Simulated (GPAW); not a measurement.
Entries from a set of simulations; values are calculated unless marked as measured.

**Ballistic transport through a Ti chain with a C atom bridging one bond, cheap and dear**

The cell holds 15 atoms: 14 Ti and 1 C. Cell: a = 9.000 Å, b = 9.000 Å, c = 32.400 Å, α = 90.0°, β = 90.0°, γ = 90.0°. Regions: left lead, 7 atoms (7 Ti); channel, 1 atom (1 C); right lead, 7 atoms (7 Ti). Vacuum lies along a and b. The structure is stacked along c, and the current runs across the ab planes.

```
method                                             : GPAW LCAO, PAW setups; Landauer transmission from Green's functions with principal layers (ASE), zero bias (and 1 further level or step)
program                                            : GPAW 26.7.0
settings of one run                                : DZP basis, PBE, grid spacing 0.2 Å, smearing width 0.1 eV, energies (-3, 3, 0.075) eV, broadening 0.0001 eV, 1×1×3 SCF mesh, 10 k-points along the leads, period 11.5 Å, temperature 300 K, bias (0.1, 0.2, 0.5, 1, 1.5, 2) V
cost                                               : 6 runs, 25 min in all on 1 thread of Arm Neoverse N1, shared host (the runs of this entry)
notes                                              : The geometry was built from estimated bond lengths and not relaxed, so the numbers describe this model structure. The run had no spin polarisation, so a magnetic state, which chains and small molecules with open shells often have, wasn’t tested. The currents use the zero-bias T(E) throughout, which holds only while the bias is small against the distance to the nearest feature. Within about eight thermal energies of the Fermi level ln T(E) bends sharply from one computed energy to the next, or the lead’s channel count changes, so the thermal averages, above all the thermopower, rest on an interpolation that may be rough.
conductance                                        : 2.37 G₀
transmission at the Fermi level, mean of the spins : 2.29
```

In the dzp basis the junction conducts 2.37 G₀ at 300 K, with T = 2.29 a spin at the Fermi level; the sz basis reaches that conductance within 10 %. At the Fermi level the three most open eigenchannels pass 0.99, 0.64 and 0.54.

[Logs are printed without paths, hosts, clocks, repeated set-up lines and the standing remarks that a program may print on its own settings, such as how far it seeks lower states.]

[Hosts, paths, dates, database ids (printed as entryN), source tags and the programs' standing remarks are cut or masked in the printed files.]
